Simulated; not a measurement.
# HfS2 monolayer (1T): modes against uniaxial strain along the armchair direction, normal to a, with the width clamped, part 2 of 3

Aim: how do the optical modes of HfS2 monolayer (1T) shift and split under this strain?

DFT PBE, scalar-relativistic, plane waves, PAW; PAW set soft_1.

So far: Set-up; Relaxation.

## Step 3: Tight relaxation

Phonons need small forces and stress, so the relaxation is finished with tight tolerances on 9×9×1 k points.

input.yaml

```yaml
crystal:
  lattice:
    - [3.6523977563, 0.0, 0.0]
    - [-1.8261988781, 3.1630692417, 0.0]
    - [0.0, 0.0, 29.504]
  atoms:
    - { symbol: Hf, position: [0.0, 0.0, 0.3389370933] }
    - { symbol: S, position: [0.3333333333, 0.6666666667, 0.3879551057] }
    - { symbol: S, position: [0.6666666667, 0.3333333333, 0.2899190809] }
  periodic: [true, true, false]
kpoints:
  mp_grid: { grid: [9, 9, 1] }
hamiltonian:
  xc: pbe
  pseudopotentials: { kind: paw, paw: { folder: soft_1 } }
scf:
  occupations: { method: fixed }
output:
  forces: true
  stress: true
  eigenvalues: true
  write_density: true
  write_potential: true
  elf: true
  volumetric_format: npy
relax:
  adjacent_minimum: "off"
  f_tol: 0.001
  max_steps: 60
  cell: { stress_2d_tol: 0.002 }
```

On the command line:

```sh
> dft run input.yaml --threads 4 --pin off --max-ram 16384MiB --backend cpu --events-out ev --progress --plain --runs-dir out
```

Numbers of over 12 decimals in the logs are rounded to 6 here.

Output:

```text
[...]
Crystal: 3 atoms, lattice volume = 340.853 Å³
Basis set: ecut = 420 eV, 6555 PW (Γ), exchange–correlation on 50×50×400 points (8 copies of the dense FFT grid, shifted against one another)
Bands: 23, of which v1, the nominal top of the filled ones, is band 19 counted from 1 (18 counted from 0)
Symmetry: 12 space group operations
[...]
k-points: 12 of 81
[...]
--- Relaxed structure (2 steps of the walk, 2 accepted, 1 SCFs on fresh bases) ---
[...]
cell:  # Å, volume = 340.7658 Å³
    - [3.651928, -2.8863842882974506e-11, 0]
    - [-1.825964, 3.162663, 0]
    - [0, 0, 29.504]
  atoms:
    - { symbol: Hf, position: [0, 0, 0.3389370933] }
    - { symbol: S, position: [0.333333, 0.666667, 0.387958] }
    - { symbol: S, position: [0.666667, 0.333333, 0.289916] }
[key lines of the parts left out:]
SCF converged after 10 iterations
Free energy (F): -17531.048047 eV
Fermi energy:    -6.405317 eV
P = ½ c Tr σ = 0.0007 N/m
```

Run time: 6 s. Hardware: 4 threads of Arm Neoverse V2, shared host; peak memory 0.66 GiB; 22 s of CPU time.

Little changed from the start: no atom moved by 0.005 Å and no cell edge by 0.1 %.

Numbers from this step:

```
gap on the k-mesh : 1.326 eV
area per atom     : 3.85 Å²
```

ELF in the ac plane at fractional y = 0.000, with atoms of Hf within 0.2 Å of it. It is the smooth field of the valence electrons, not physical close to the nuclei.

Values, 24 rows by 14 columns, each cell a mean:
```
0.00 0.00 0.00 0.00 0.00 0.00 0.00 0.00 0.00 0.00 0.00 0.00 0.00 0.00
0.00 0.00 0.00 0.00 0.00 0.00 0.00 0.00 0.00 0.00 0.00 0.00 0.00 0.00
0.00 0.00 0.00 0.00 0.00 0.00 0.00 0.00 0.00 0.00 0.00 0.00 0.00 0.00
0.00 0.00 0.00 0.00 0.00 0.00 0.00 0.00 0.00 0.00 0.00 0.00 0.00 0.00
0.00 0.00 0.00 0.00 0.00 0.00 0.00 0.00 0.00 0.00 0.00 0.00 0.00 0.00
0.00 0.00 0.00 0.00 0.00 0.00 0.00 0.00 0.00 0.00 0.00 0.00 0.00 0.00
0.00 0.00 0.00 0.00 0.00 0.00 0.00 0.00 0.00 0.00 0.00 0.00 0.00 0.00
0.00 0.00 0.00 0.00 0.00 0.00 0.00 0.00 0.00 0.00 0.00 0.00 0.00 0.00
0.00 0.00 0.00 0.00 0.00 0.00 0.00 0.00 0.00 0.00 0.00 0.00 0.00 0.00
0.00 0.00 0.00 0.00 0.00 0.00 0.00 0.00 0.00 0.00 0.00 0.00 0.00 0.00
0.00 0.00 0.00 0.00 0.00 0.00 0.00 0.00 0.00 0.00 0.00 0.00 0.00 0.00
0.00 0.00 0.00 0.00 0.00 0.00 0.00 0.00 0.00 0.00 0.00 0.00 0.00 0.00
0.00 0.00 0.00 0.00 0.01 0.01 0.02 0.02 0.02 0.01 0.01 0.00 0.00 0.00
0.01 0.02 0.04 0.10 0.20 0.32 0.40 0.42 0.38 0.29 0.18 0.07 0.03 0.01
0.07 0.08 0.15 0.36 0.58 0.72 0.76 0.77 0.76 0.69 0.54 0.28 0.13 0.08
0.75 0.73 0.62 0.36 0.20 0.26 0.38 0.41 0.35 0.23 0.21 0.45 0.66 0.74
0.42 0.40 0.34 0.29 0.37 0.52 0.63 0.64 0.60 0.48 0.34 0.29 0.36 0.41
0.04 0.05 0.12 0.30 0.49 0.62 0.69 0.70 0.68 0.59 0.45 0.23 0.10 0.05
0.00 0.00 0.01 0.03 0.06 0.11 0.16 0.17 0.15 0.10 0.05 0.02 0.01 0.00
0.00 0.00 0.00 0.00 0.00 0.00 0.00 0.00 0.00 0.00 0.00 0.00 0.00 0.00
0.00 0.00 0.00 0.00 0.00 0.00 0.00 0.00 0.00 0.00 0.00 0.00 0.00 0.00
0.00 0.00 0.00 0.00 0.00 0.00 0.00 0.00 0.00 0.00 0.00 0.00 0.00 0.00
0.00 0.00 0.00 0.00 0.00 0.00 0.00 0.00 0.00 0.00 0.00 0.00 0.00 0.00
0.00 0.00 0.00 0.00 0.00 0.00 0.00 0.00 0.00 0.00 0.00 0.00 0.00 0.00
```
Columns run along a (3.7 Å), rows up along c (29.5 Å). Atoms in or near the plane, at fractional coordinates: Hf at (0.00, 0.34).

Electrostatic potential energy in the ac plane at fractional y = 0.000, with atoms of Hf within 0.2 Å of it. With pseudopotentials it is smooth inside the atoms' cores, unlike the true potential.

Ten even steps from '0' (-20 eV) to '9' (0 eV), each cell a mean:
```
99999999999999
99999999999999
99999999999999
99999999999999
99999999999999
99999999999999
99999999999999
99999999999999
99999999999999
99999999999999
99999999999999
99999999999999
99999999999999
99999999999999
66777776777776
00003677752000
11235677765321
99998888889999
99999999999999
99999999999999
99999999999999
99999999999999
99999999999999
99999999999999
```
Columns run along a (3.7 Å; values clipped at the 3rd and 97th percentile), rows up along c (29.5 Å). Atoms in or near the plane, at fractional coordinates: Hf at (0.00, 0.34).

Valence density in the ac plane at fractional y = 0.000, with atoms of Hf within 0.2 Å of it. It is the smooth field of the valence electrons, not physical close to the nuclei.

Ten steps, logarithmic in the rise over the least value, from '0' (0 e/Å³) to '9' (26 e/Å³), each cell a mean:
```
00000000000000
00000000000000
00000000000000
00000000000000
00000000000000
00000000000000
00000000000000
00000000000000
00000000000000
00000000000000
00000000000000
00000000000000
00000000000000
00000000000000
00001111111000
98631111112479
65321111111246
00000111100000
00000000000000
00000000000000
00000000000000
00000000000000
00000000000000
00000000000000
```
Columns run along a (3.7 Å), rows up along c (29.5 Å). Atoms in or near the plane, at fractional coordinates: Hf at (0.00, 0.34).

The largest force component left is 0.43 meV/Å, within the tolerances set.

## Step 4: Zone-centre response at rest

The force constants come from the linear response of the density to a displacement.

The modes at rest are the reference of the series.

input.yaml, the sections that differ from step 3:

```yaml
crystal:
  lattice:
    - [3.6519282786, 0.0, 0.0]
    - [-1.8259641393, 3.1626626621, 0.0]
    - [0.0, 0.0, 29.504]
  atoms:
    - { symbol: Hf, position: [0.0, 0.0, 0.3389370933] }
    - { symbol: S, position: [0.3333333333, 0.6666666667, 0.3879577897] }
    - { symbol: S, position: [0.6666666667, 0.3333333333, 0.2899163969] }
  periodic: [true, true, false]
output:
  eigenvalues: true
phonons:
  method: dfpt
# kpoints, hamiltonian, scf: as in step 3
# relax: removed
```

Output:

```text
Warning: crystal.symmetry: narrowed to the stabiliser of the run's FFT grids — unitary ops 12 → 6. A phonons.method: dfpt run fills in the rows of the dynamical matrix that it does not solve by its symmetry operations, which is exact only for operations that map its FFT grids onto themselves: filled in by any other, the frequencies could depend on the order in which like atoms are typed, or, by more than the grids' own error, on where the crystal sits among the grids' points. Excluded: 6 operations. The run can therefore solve more perturbations, solve them on more k-points, or both, and cost more. [rest of the remark cut]
[...]
Crystal: 3 atoms, lattice volume = 340.766 Å³
Basis set: ecut = 420 eV, 6543 PW (Γ), exchange–correlation on 50×50×400 points (8 copies of the dense FFT grid, shifted against one another)
Bands: 23, of which v1, the nominal top of the filled ones, is band 19 counted from 1 (18 counted from 0)
Symmetry: 12 space group operations
k-points: 25 of 81 (irreducible under 2 space group operations, time reversal used)
[...]
SCF iter   1: F=—  HF=-17531.973041 eV  |F-HF|=—  |Δ(HF+E_count)|=         —  Δρ=2.37e-2  dr2=3.15e0  ethr=3.10e-3  ⟨swp⟩=7.7  Hψ=3411  notcnv=0  defer=42
[...]
SCF iter  11: F=-17531.048047 eV  HF=-17531.048047 eV  |F-HF|=6.18e-11  |Δ(HF+E_count)|=  1.93e-10  Δρ=1.17e-7  dr2=4.40e-11  ethr=1.00e-12  ⟨swp⟩=20.6  Hψ=7338  notcnv=0
SCF 1 converged in 11 iterations: F = -17531.048047 eV  dr2 = 4.40e-11
[...]
DFPT response loops at Γ: preconditioner auto → none (the input reference at scf.mixing.eps_inf says where Resta's filter doesn't serve); β = 0.50; Broyden in place of MSR1
SCF converged after 11 iterations
Free energy (F): -17531.048047 eV
[...]
Internal energy: -17531.048047 eV  (E = F + TS)
E sigma→0 (E₀):  -17531.048047 eV
Fermi energy:    -6.405305 eV
[...]
--- Band table (eV; the first three rows and the last of 25) ---
  k-point 0: bands = [... 15 lower, -9.0040, -7.2329, -6.4053, -6.4053, -4.3328, -4.3328, -3.5881, -1.0928]
  k-point 1: bands = [... 15 lower, -8.9320, -7.2155, -6.9805, -6.7212, -4.3315, -3.9292, -3.3196, -1.3217]
  k-point 2: bands = [... 15 lower, -8.7857, -8.5032, -7.1988, -6.8468, -4.6210, -3.2351, -2.8326, -1.4897]
  k-point 24: bands = [... 15 lower, -8.9064, -8.5999, -8.3744, -7.3399, -3.8417, -3.4540, -2.2554, -1.2421]
--- Phonons (Γ-DFPT): 6 representative perturbations + reference, on 25 of 81 k-points (Σ response iterations 26) ---
  ASR residual: 1.553e-4 → 0.000e0 eV/Å²; symmetrization residual: 1.437e-5 eV/Å²
  The last average, over the group as it would stand without the narrowing to the FFT grids, took up to 8.978e-7 eV/Å² of the zone centre's force constants
  ASR residual per site (eV/Å²): 8.87e-5 1.51e-4 1.55e-4
  Γ frequencies (cm⁻¹): 0.00 0.00 0.00 141.36 141.36 250.03 250.03 313.17 314.17
  non-analytic LO–TO correction: not included (Born effective charges unavailable; polar crystals: no LO–TO splitting at Γ)
```

Run time: 35 s. Hardware: 4 threads; peak memory 1.1 GiB.

In the SCF lines HF is the Harris–Foulkes energy and dr2 the Hartree energy of the density residual, in eV; the loop may stop once dr2 is under the threshold and the program's other checks hold. Hψ counts applications of the Hamiltonian.

This step gave:

```yaml
sum_rule_residual_before_enforcement: 1.55e-4 eV/Å²
point_group: -3m
highest_optical_mode_at_the_zone_centre_no_lo_to_term: 314.2 cm⁻¹
lowest_optical_zone_centre_mode: 141.4 cm⁻¹
```

Without the LO-TO term. Patterns of degenerate modes are one choice out of their space. The modes at Γ (shares of kinetic energy by element, %):

```
mode  frequency (cm⁻¹)  symmetry  Hf %  S %
   1               0.0  acoustic    74   26
   2               0.0  acoustic    74   26
   3               0.0  acoustic    74   26
   4             141.4        Eu    26   74
   5             141.4        Eu    26   74
   6             250.0        Eg     0  100
   7             250.0        Eg     0  100
   8             313.2       A2u    26   74
   9             314.2       A1g     0  100
```

Displacements in mode 4 (141.4 cm⁻¹), the largest set to 1:
```
Hf1  0.00 -0.36  0.00
S2   0.00  1.00  0.00
S3   0.00  1.00  0.00
```

Displacements in mode 6 (250.0 cm⁻¹), the largest set to 1:
```
Hf1  0.00  0.00  0.00
S2   0.00 -1.00  0.00
S3   0.00  1.00  0.00
```

Before it was imposed, the acoustic sum rule was missed by 1.6e-4 eV/Å². Small misses are needed for a sound result but don't prove that mesh and cutoff are converged. The lowest optical mode is real, 141 cm⁻¹.

## Step 5: A member of the series: uniaxial strain of +5 % along the armchair direction, normal to a, with the width clamped

The cell takes a uniaxial strain of +5 % along the armchair direction, normal to a, with the width clamped. The cell is held, and the atoms relax in it.

input.yaml

```yaml
crystal:
  lattice:
    - [3.6519282786, 0.0, 0.0]
    - [-1.8259641393, 3.3207957951, 0.0]
    - [0.0, 0.0, 29.504]
  atoms:
    - { symbol: Hf, position: [0.0, 0.0, 0.3389370933] }
    - { symbol: S, position: [0.3310773071, 0.6621546141, 0.386824758] }
    - { symbol: S, position: [0.6689226929, 0.3378453859, 0.2910494286] }
  periodic: [true, true, false]
kpoints:
  mp_grid: { grid: [9, 9, 1] }
hamiltonian:
  xc: pbe
  pseudopotentials: { kind: paw, paw: { folder: soft_1 } }
scf:
  occupations: { method: gaussian, width: 0.02 }
output:
  forces: true
  stress: true
  eigenvalues: true
relax:
  adjacent_minimum: "off"
  f_tol: 0.001
  max_steps: 60
```

Output:

```text
[...]
--- Relaxed structure (5 steps of the walk, 4 accepted, 0 SCFs on fresh bases) ---
  F+E_penalty+E_count = -17530.98133820 eV   max|allowed force component| = 5.919e-4 eV/Å
  cell:  # Å, volume = 357.8041 Å³
    - [3.6519282786, 0.0, 0.0]
    - [-1.8259641393, 3.3207957951, 0.0]
    - [0.0, 0.0, 29.504]
  atoms:
    - { symbol: Hf, position: [0, 0.0, 0.338937] }
    - { symbol: S, position: [0.330719, 0.661439, 0.386537] }
    - { symbol: S, position: [0.669281, 0.338561, 0.291337] }
[key lines of the parts left out:]
SCF converged after 4 iterations
Free energy (F): -17530.981338 eV
Fermi energy:    -5.711410 eV
P = ½ c Tr σ = -2.0582 N/m
```

Elapsed: 15 s, on 4 threads; peak memory 0.7 GiB.

The steps of the relaxation:

```
step  energy less that of the first step (eV)  largest force component (eV/Å)
   1                                   0.0000                          0.0883
   2                                   0.0006                          0.1219
   3                                  -0.0008                          0.0015
   4                                  -0.0008                          0.0015
   5                                  -0.0008                          0.0006
```

Relaxation step 2 was tried and not accepted.

Forces are held to the 4 operations that the run works with; a distortion that breaks them can't arise in this run.

Final coordinates:

```xyz
3
Lattice="3.6519 0.0000 0.0000 -1.8260 3.3208 0.0000 0.0000 0.0000 29.5040" Properties=species:S:1:pos:R:3
Hf    0.0000    0.0000   10.0000
S     0.0000    2.1965   11.4044
S     1.8260    1.1243    8.5956
```

This step gave:

```
gap on the k-mesh : 1.441 eV
area per atom     : 4.042 Å²
```

The largest force component left is 0.59 meV/Å.

## Step 6: Modes of this member: uniaxial strain of +5 % along the armchair direction, normal to a, with the width clamped

The zone-centre modes follow for uniaxial strain of +5 % along the armchair direction, normal to a, with the width clamped.

input.yaml, the sections that differ from step 5:

```yaml
crystal:
  lattice:
    - [3.6519282786, 0.0, 0.0]
    - [-1.8259641393, 3.3207957951, 0.0]
    - [0.0, 0.0, 29.504]
  atoms:
    - { symbol: Hf, position: [0.0, 0.0, 0.3389370933] }
    - { symbol: S, position: [0.3307194218, 0.6614388436, 0.3865374282] }
    - { symbol: S, position: [0.6692805782, 0.3385611564, 0.2913367584] }
  periodic: [true, true, false]
scf:
  occupations: { method: fixed }
output:
  eigenvalues: true
phonons:
  method: dfpt
# kpoints, hamiltonian: as in step 5
# relax: removed
```

Output:

```text
[...]
Crystal: 3 atoms, lattice volume = 357.804 Å³
Basis set: ecut = 420 eV, 6975 PW (Γ), exchange–correlation on 54×54×400 points (8 copies of the dense FFT grid, shifted against one another)
Bands: 23, of which v1, the nominal top of the filled ones, is band 19 counted from 1 (18 counted from 0)
Symmetry: 4 space group operations
k-points: 25 of 81 (irreducible under 2 space group operations, time reversal used)
[...]
SCF iter   1: F=—  HF=-17532.001432 eV  |F-HF|=—  |Δ(HF+E_count)|=         —  Δρ=2.38e-2  dr2=3.52e0  ethr=3.10e-3  ⟨swp⟩=7.2  Hψ=3215  notcnv=0  defer=44
[...]
SCF iter  12: F=-17530.981338 eV  HF=-17530.981338 eV  |F-HF|=1.20e-10  |Δ(HF+E_count)|=  9.13e-10  Δρ=6.05e-8  dr2=7.90e-12  ethr=1.00e-12  ⟨swp⟩=21.6  Hψ=6406  notcnv=0
SCF 1 converged in 12 iterations: F = -17530.981338 eV  dr2 = 7.90e-12
[...]
SCF converged after 12 iterations
Free energy (F): -17530.981338 eV
[...]
Internal energy: -17530.981338 eV  (E = F + TS)
E sigma→0 (E₀):  -17530.981338 eV
Fermi energy:    -6.431704 eV
[...]
--- Band table (eV; the first three rows and the last of 25) ---
  k-point 0: bands = [... 15 lower, -9.0255, -7.1358, -6.6895, -6.4317, -4.6467, -4.2791, -3.6148, -1.1872]
  k-point 1: bands = [... 15 lower, -8.9535, -7.4425, -6.9322, -6.6887, -4.5444, -3.9389, -3.3383, -1.5015]
  k-point 2: bands = [... 15 lower, -8.7878, -8.5341, -7.1092, -6.8276, -4.7020, -3.3344, -2.8532, -1.7595]
  k-point 24: bands = [... 15 lower, -8.9276, -8.4553, -8.4453, -7.2951, -3.9786, -3.5723, -2.3542, -1.5083]
[...]
ASR residual: 1.316e-4 → 0.000e0 eV/Å²; symmetrization residual: 5.544e-6 eV/Å²
[...]
ASR residual per site (eV/Å²): 8.04e-5 1.20e-4 1.32e-4
  Γ frequencies (cm⁻¹): 0.00 0.00 0.00 119.46 138.83 242.02 252.08 297.07 301.07
[...]
```

Run time: 65 s. Hardware: 4 threads; peak memory 1.2 GiB; 4 min of CPU time.

Numbers from this step:

| Property | Result |
| --- | --- |
| sum-rule residual before enforcement | 1.32e-4 eV/Å² |
| point group | 2/m |
| highest optical mode at the zone centre (no LO-TO term) | 301.1 cm⁻¹ |
| lowest optical zone-centre mode | 119.5 cm⁻¹ |

Without the LO-TO term. Patterns of degenerate modes are one choice out of their space. The modes at Γ (shares of kinetic energy by element, %):

```
mode  frequency (cm⁻¹)  symmetry  Hf %  S %
   1               0.0  acoustic    74   26
   2               0.0  acoustic    74   26
   3               0.0  acoustic    74   26
   4             119.5        Bu    26   74
   5             138.8        Au    26   74
   6             242.0        Ag     0  100
   7             252.1        Bg     0  100
   8             297.1        Bu    26   74
   9             301.1        Ag     0  100
```

The lowest optical mode is real, 119 cm⁻¹, and the highest lies at 301.1 cm⁻¹.

For the highest optical mode at the zone centre (no LO-TO term), step 4 gave 314 cm⁻¹; this run, with strain 5 %, gives 301 cm⁻¹ (-4 %).

## Step 7: Relaxation of a member: uniaxial strain of -3 % along the armchair direction, normal to a, with the width clamped

The cell takes a uniaxial strain of -3 % along the armchair direction, normal to a, with the width clamped. The cell is held, and the atoms relax in it.

input.yaml

```yaml
crystal:
  lattice:
    - [3.6519282786, 0.0, 0.0]
    - [-1.8259641393, 3.0677827823, 0.0]
    - [0.0, 0.0, 29.504]
  atoms:
    - { symbol: Hf, position: [0.0, 0.0, 0.3389370933] }
    - { symbol: S, position: [0.3348953733, 0.6697907466, 0.3885168523] }
    - { symbol: S, position: [0.6651046267, 0.3302092534, 0.2893573343] }
  periodic: [true, true, false]
kpoints:
  mp_grid: { grid: [9, 9, 1] }
hamiltonian:
  xc: pbe
  pseudopotentials: { kind: paw, paw: { folder: soft_1 } }
scf:
  occupations: { method: gaussian, width: 0.02 }
output:
  forces: true
  stress: true
  eigenvalues: true
relax:
  adjacent_minimum: "off"
  f_tol: 0.001
  max_steps: 60
```

Output:

```text
[...]
Crystal: 3 atoms, lattice volume = 330.543 Å³
Basis set: ecut = 420 eV, 6355 PW (Γ), exchange–correlation on 50×48×400 points (8 copies of the dense FFT grid, shifted against one another)
Bands: 23, of which v1, the nominal top of the filled ones, is band 19 counted from 1 (18 counted from 0)
Symmetry: 4 space group operations
[...]
--- Relaxed structure (4 steps of the walk, 4 accepted, 0 SCFs on fresh bases) ---
  F+E_penalty+E_count = -17531.02103004 eV   max|allowed force component| = 5.766e-5 eV/Å
  cell:  # Å, volume = 330.5428 Å³
    - [3.6519282786, 0.0, 0.0]
    - [-1.8259641393, 3.0677827823, 0.0]
    - [0.0, 0.0, 29.504]
  atoms:
    - { symbol: Hf, position: [0, 0, 0.3389370933] }
    - { symbol: S, position: [0.335782, 0.671563, 0.388793] }
    - { symbol: S, position: [0.664218, 0.328437, 0.289081] }
[key lines of the parts left out:]
SCF converged after 6 iterations
Free energy (F): -17531.021030 eV
Fermi energy:    -5.679586 eV
P = ½ c Tr σ = 1.5319 N/m
```

It took 12 s on 4 threads; peak memory 0.66 GiB.

Step by step:

```
step  energy less that of the first step (eV)  largest force component (eV/Å)
   1                                   0.0000                          0.1024
   2                                  -0.0001                          0.1071
   3                                  -0.0011                          0.0057
   4                                  -0.0011                          0.0001
```

The run keeps the 4 symmetry operations that it works with, so distortions that break them were not tested.

The relaxed structure:

```
Hf S
1.0
     3.65193    0.00000    0.00000
    -1.82596    3.06778    0.00000
     0.00000    0.00000   29.50400
Hf S
1 2
Direct
  0.00000 0.00000 0.33894
  0.33578 0.67156 0.38879
  0.66422 0.32844 0.28908
```

Numbers from this step:

```yaml
gap_on_the_k_mesh: 1.038 eV
area_per_atom: 3.734 Å²
```

The largest force component left is 0.058 meV/Å.

(Continued in part 3 of 3.)

[Logs are printed without paths, hosts, clocks, repeated set-up lines and the standing remarks that a program may print on its own settings, such as how far it seeks lower states.]

[Hosts, paths, dates, database ids (printed as entryN), source tags and the programs' standing remarks are cut or masked in the printed files.]
